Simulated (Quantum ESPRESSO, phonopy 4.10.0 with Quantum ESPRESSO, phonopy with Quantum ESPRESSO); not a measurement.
# MoS2, 3 layers: zone-centre modes from displaced atoms, part 2 of 2

Is this structure of MoS2, 3 layers stable at the zone centre?

Quantum ESPRESSO 7.5; DFT PBEsol+D3(BJ), plane waves, GBRV ultrasoft pseudopotentials (first level; the others are named where they enter).

So far. Step 4 (Force constants by phonopy, Quantum ESPRESSO …): The lowest optical mode at Γ lies at 22 cm⁻¹. The 6 lowest optical modes, in which whole layers slide or breathe, lie at 22, 33, 37 and 61 cm⁻¹.

## Step 7: From forces to phonons, Quantum ESPRESSO PBEsol+D2 (own cell)

Level of this step: DFT PBEsol+D2, plane waves, GBRV ultrasoft pseudopotentials (phonopy 4.10.0 with Quantum ESPRESSO).

Contents of phonons.py:

```python
import numpy as np
import phonopy

ph = phonopy.load('phonopy_disp.yaml', produce_fc=False, is_nac=False)
f = np.load('forces.npy')
ph.forces = f - f.mean(axis=1, keepdims=True)
ph.produce_force_constants()
ph.symmetrize_force_constants()
ph.run_qpoints([[0, 0, 0]])
print('THz', np.round(ph.qpoints.frequencies[0], 3))
ph.set_irreps([0, 0, 0], degeneracy_tolerance=0.05)
ph.show_irreps()
```

Run with:

```sh
> python phonons.py
```

Output:

```text
THz [-0.     0.     0.     0.588  0.588  0.928  0.974  0.974  1.69   8.522
  8.522  8.556  8.556  8.609  8.609 11.518 11.518 11.541 11.541 11.544
 11.544 12.16  12.249 12.395 14.109 14.176 14.225]

-------------------------------
  Irreducible representations
-------------------------------
q-point: [0. 0. 0.]
Point group: -6m2
Point group at q-point: -6m2

Original rotation matrices:

     1         2         3         4         5         6
 --------  --------  --------  --------  --------  --------
  1  0  0  -1  1  0   0 -1  0   1  0  0  -1  1  0   0 -1  0
  0  1  0  -1  0  0   1 -1  0   0  1  0  -1  0  0   1 -1  0
  0  0  1   0  0 -1   0  0  1   0  0 -1   0  0  1   0  0 -1

     7         8         9        10        11        12
 --------  --------  --------  --------  --------  --------
  0 -1  0   1  0  0  -1  1  0   0 -1  0   1  0  0  -1  1  0
 -1  0  0   1 -1  0   0  1  0  -1  0  0   1 -1  0   0  1  0
  0  0 -1   0  0  1   0  0 -1   0  0  1   0  0 -1   0  0  1

Transformation matrix:

 1.000 -0.000  0.000
-0.000  1.000  0.000
 0.000  0.000  1.000

Rotation matrices after transformation matrix:

     E        S3        C3        sgh       C3        S3
 --------  --------  --------  --------  --------  --------
  1  0  0  -1  1  0   0 -1  0   1  0  0  -1  1  0   0 -1  0
  0  1  0  -1  0  0   1 -1  0   0  1  0  -1  0  0   1 -1  0
  0  0  1   0  0 -1   0  0  1   0  0 -1   0  0  1   0  0 -1

    C'2       sgv       C'2       sgv       C'2       sgv
 --------  --------  --------  --------  --------  --------
  0 -1  0   1  0  0  -1  1  0   0 -1  0   1  0  0  -1  1  0
 -1  0  0   1 -1  0   0  1  0  -1  0  0   1 -1  0   0  1  0
  0  0 -1   0  0  1   0  0 -1   0  0  1   0  0 -1   0  0  1

Character table:

  1 (  -0.000): Not found. Try adjusting tolerance value in IRREPS.
    ( 3,   0.0) ( 2, 180.0) ( 0,   0.0) ( 1,   0.0) ( 0,   0.0) ( 2, 180.0)
    ( 1, 180.0) ( 1,   0.0) ( 1, 180.0) ( 1,   0.0) ( 1, 180.0) ( 1,   0.0)

  4 (   0.588): E''
    ( 2,   0.0) ( 1,   0.0) ( 1, 180.0) ( 2, 180.0) ( 1, 180.0) ( 1,   0.0)
    ( 0,   0.0) ( 0,   0.0) ( 0,   0.0) ( 0,   0.0) ( 0,   0.0) ( 0,   0.0)

  6 (   0.928): Not found. Try adjusting tolerance value in IRREPS.
    ( 3,   0.0) ( 0,   0.0) ( 0,   0.0) ( 3,   0.0) ( 0,   0.0) ( 0,   0.0)
    ( 1,   0.0) ( 1,   0.0) ( 1,   0.0) ( 1,   0.0) ( 1,   0.0) ( 1,   0.0)

  9 (   1.690): A2''
    ( 1,   0.0) ( 1, 180.0) ( 1,   0.0) ( 1, 180.0) ( 1,   0.0) ( 1, 180.0)
    ( 1, 180.0) ( 1,   0.0) ( 1, 180.0) ( 1,   0.0) ( 1, 180.0) ( 1,   0.0)

 10 (   8.522): Not found. Try adjusting tolerance value in IRREPS.
    ( 4,   0.0) ( 0,   0.0) ( 2, 180.0) ( 0,   0.0) ( 2, 180.0) ( 0,   0.0)
    ( 0,   0.0) ( 0,   0.0) ( 0,   0.0) ( 0,   0.0) ( 0,   0.0) ( 0,   0.0)

 14 (   8.609): E''
    ( 2,   0.0) ( 1,   0.0) ( 1, 180.0) ( 2, 180.0) ( 1, 180.0) ( 1,   0.0)
    ( 0,   0.0) ( 0,   0.0) ( 0,   0.0) ( 0,   0.0) ( 0,   0.0) ( 0,   0.0)

 16 (  11.518): Not found. Try adjusting tolerance value in IRREPS.
    ( 6,   0.0) ( 1, 180.0) ( 3, 180.0) ( 2,   0.0) ( 3, 180.0) ( 1, 180.0)
    ( 0,   0.0) ( 0,   0.0) ( 0,   0.0) ( 0,   0.0) ( 0,   0.0) ( 0,   0.0)

 22 (  12.160): A1'
    ( 1,   0.0) ( 1,   0.0) ( 1,   0.0) ( 1,   0.0) ( 1,   0.0) ( 1,   0.0)
    ( 1,   0.0) ( 1,   0.0) ( 1,   0.0) ( 1,   0.0) ( 1,   0.0) ( 1,   0.0)

 23 (  12.249): A2''
    ( 1,   0.0) ( 1, 180.0) ( 1,   0.0) ( 1, 180.0) ( 1,   0.0) ( 1, 180.0)
    ( 1, 180.0) ( 1,   0.0) ( 1, 180.0) ( 1,   0.0) ( 1, 180.0) ( 1,   0.0)

 24 (  12.395): A1'
    ( 1,   0.0) ( 1,   0.0) ( 1,   0.0) ( 1,   0.0) ( 1,   0.0) ( 1,   0.0)
    ( 1,   0.0) ( 1,   0.0) ( 1,   0.0) ( 1,   0.0) ( 1,   0.0) ( 1,   0.0)

 25 (  14.109): A2''
    ( 1,   0.0) ( 1, 180.0) ( 1,   0.0) ( 1, 180.0) ( 1,   0.0) ( 1, 180.0)
    ( 1, 180.0) ( 1,   0.0) ( 1, 180.0) ( 1,   0.0) ( 1, 180.0) ( 1,   0.0)

 26 (  14.176): Not found. Try adjusting tolerance value in IRREPS.
    ( 2,   0.0) ( 0,   0.0) ( 2,   0.0) ( 0,   0.0) ( 2,   0.0) ( 0,   0.0)
    ( 0,   0.0) ( 2,   0.0) ( 0,   0.0) ( 2,   0.0) ( 0,   0.0) ( 2,   0.0)
```

Numbers from this step:

- highest optical zone-centre mode (no LO-TO term): 474.5 cm⁻¹
- lowest optical zone-centre mode: 19.62 cm⁻¹

No LO-TO term; unit eigenvectors of the mass-weighted matrix. The modes at Γ (shares of kinetic energy by element, %):

| mode | frequency (cm⁻¹) | Mo % | S % |
| --- | --- | --- | --- |
| 1 | 0.0 | 60 | 40 |
| 2 | 0.0 | 60 | 40 |
| 3 | 0.0 | 60 | 40 |
| 4 | 19.6 | 60 | 40 |
| 5 | 19.6 | 60 | 40 |
| 6 | 31.0 | 60 | 40 |
| 7 | 32.5 | 60 | 40 |
| 8 | 32.5 | 60 | 40 |
| 9 | 56.4 | 61 | 39 |
| 10 | 284.3 | 0 | 100 |
| 11 | 284.3 | 0 | 100 |
| 12 | 285.4 | 0 | 100 |
| 13 | 285.4 | 0 | 100 |
| 14 | 287.2 | 0 | 100 |
| 15 | 287.2 | 0 | 100 |
| 16 | 384.2 | 40 | 60 |
| 17 | 384.2 | 40 | 60 |
| 18 | 385.0 | 40 | 60 |
| 19 | 385.0 | 40 | 60 |
| 20 | 385.1 | 40 | 60 |
| 21 | 385.1 | 40 | 60 |
| 22 | 405.6 | 0 | 100 |
| 23 | 408.6 | 0 | 100 |
| 24 | 413.4 | 0 | 100 |
| 25 | 470.6 | 40 | 60 |
| 26 | 472.9 | 39 | 61 |
| 27 | 474.5 | 39 | 61 |

The highest optical mode goes from 478 cm⁻¹ in the first level to 474 cm⁻¹, in a cell 1.9 % larger, which alone would push it that way. The 6 lowest optical modes, in which whole layers slide or breathe, lie at 20, 31, 32 and 56 cm⁻¹.

## Step 8: The two compared: Quantum ESPRESSO PBEsol+D3(BJ) GBRV ultrasoft 40 (own cell) and Quantum ESPRESSO PBEsol+D2 GBRV ultrasoft 40 (own cell)

Modes are matched by rank at each shared wavevector, so modes of unlike symmetry can be paired where their order differs.

Numbers from this step:

```
root-mean-square difference : 4.3 cm⁻¹
largest difference          : 5.54 cm⁻¹
```

The 12 of 24 modes that differ most. Frequencies side by side:

| q (reciprocal lattice) | mode | Quantum ESPRESSO PBEsol+D3(BJ) GBRV ultrasoft 40 (own cell) (cm⁻¹) | Quantum ESPRESSO PBEsol+D2 GBRV ultrasoft 40 (own cell) (cm⁻¹) |
| --- | --- | --- | --- |
| 0 0 0 | 9 | 60.89 | 56.38 |
| 0 0 0 | 12 | 289.9 | 285.4 |
| 0 0 0 | 13 | 289.9 | 285.4 |
| 0 0 0 | 14 | 291.8 | 287.2 |
| 0 0 0 | 15 | 291.8 | 287.2 |
| 0 0 0 | 16 | 389.4 | 384.2 |
| 0 0 0 | 17 | 389.4 | 384.2 |
| 0 0 0 | 18 | 390.5 | 385 |
| 0 0 0 | 19 | 390.5 | 385 |
| 0 0 0 | 20 | 390.6 | 385.1 |
| 0 0 0 | 21 | 390.6 | 385.1 |
| 0 0 0 | 25 | 475.1 | 470.6 |

The largest difference on the solved modes is 5.5 cm⁻¹, 1.2 % of the first level's highest frequency, between 391 and 385 cm⁻¹ as paired by rank.

## Step 9: The ladder

Results and cost are set side by side.

Optical modes at the zone centre, no LO-TO term; the CPU times of displaced-cell rows hold their relaxation where they had one. Levels:

| level | volume (Å³/atom) | highest (cm⁻¹) | median (cm⁻¹) | lowest optical (cm⁻¹) | imaginary modes | CPU time (s) |
| --- | --- | --- | --- | --- | --- | --- |
| Quantum ESPRESSO PBEsol+D3(BJ) GBRV ultrasoft 40 (own cell) | 28.4 | 477.7 | 340.6 | 21.6 | 0 | 14328 |
| Quantum ESPRESSO PBEsol+D2 GBRV ultrasoft 40 (own cell) | 28.95 | 474.5 | 335.7 | 19.6 | 0 | 13871 |

The highest mode spans 474.5 to 477.7 cm⁻¹ over the rows.

## Step 10: Outcome

| Property | Result |
| --- | --- |
| space group after relaxation | P-6m2 |
| highest and lowest optical mode, Quantum ESPRESSO PBEsol+D3(BJ) GBRV ultrasoft 40 (own cell) | 478 and 22 cm⁻¹ |
| highest and lowest optical mode, Quantum ESPRESSO PBEsol+D2 GBRV ultrasoft 40 (own cell) | 474 and 20 cm⁻¹ |
| highest optical zone-centre mode (no LO-TO term) (first level) | 477.7 cm⁻¹ |

**Reading.** With Quantum ESPRESSO PBEsol+D3(BJ) the optical modes of MoS2 at the zone centre run from 22 to 478 cm⁻¹, so it is stable at Γ. Each in its own relaxed cell, Quantum ESPRESSO PBEsol+D2 GBRV ultrasoft 40 misses Quantum ESPRESSO PBEsol+D3(BJ) GBRV ultrasoft 40 by 0.90 % of its highest frequency (root mean square). The rigid-layer modes lie at 22, 33, 37 and 61 cm⁻¹ with PBEsol+D3(BJ); 20, 31, 32 and 56 cm⁻¹ with PBEsol+D2. For D2 with PBEsol, pw.x's default scale, that of PBE, was used. Where modes are paired by rank, a crossing of modes can hide larger changes than these shares show. No row of the table has an imaginary mode at the zone centre; other wavevectors were not solved. These are harmonic frequencies at zero temperature: anharmonic shifts and linewidths and thermal expansion are left out. The sheet is repeated along c with vacuum between and no cut of the Coulomb interaction. The slab follows the bulk's usual stacking. Volumes include the vacuum, so their changes are changes of area.

Wall times in the study that this comes from, which may hold more runs than are used here (Quantum ESPRESSO, MoS2, 9 atoms, k-mesh 9×9×1), all on 8 threads of Arm Neoverse V2, shared host:

| run | level | supercell | wall time |
| --- | --- | --- | --- |
| relax cell and atoms | PBEsol+D3(BJ) | – | 17 min |
| forces on displaced supercells | PBEsol+D3(BJ) | 1×1×1 | 13 min |
| forces on displaced supercells | PBEsol+D2 | 1×1×1 | 13 min |

[Host names and launcher messages were left out of these logs when they were recorded.]

[Logs are printed without paths, hosts, clocks, repeated set-up lines and the standing remarks that a program may print on its own settings, such as how far it seeks lower states.]

[Hosts, paths, dates, database ids (printed as entryN), source tags and the programs' standing remarks are cut or masked in the printed files.]
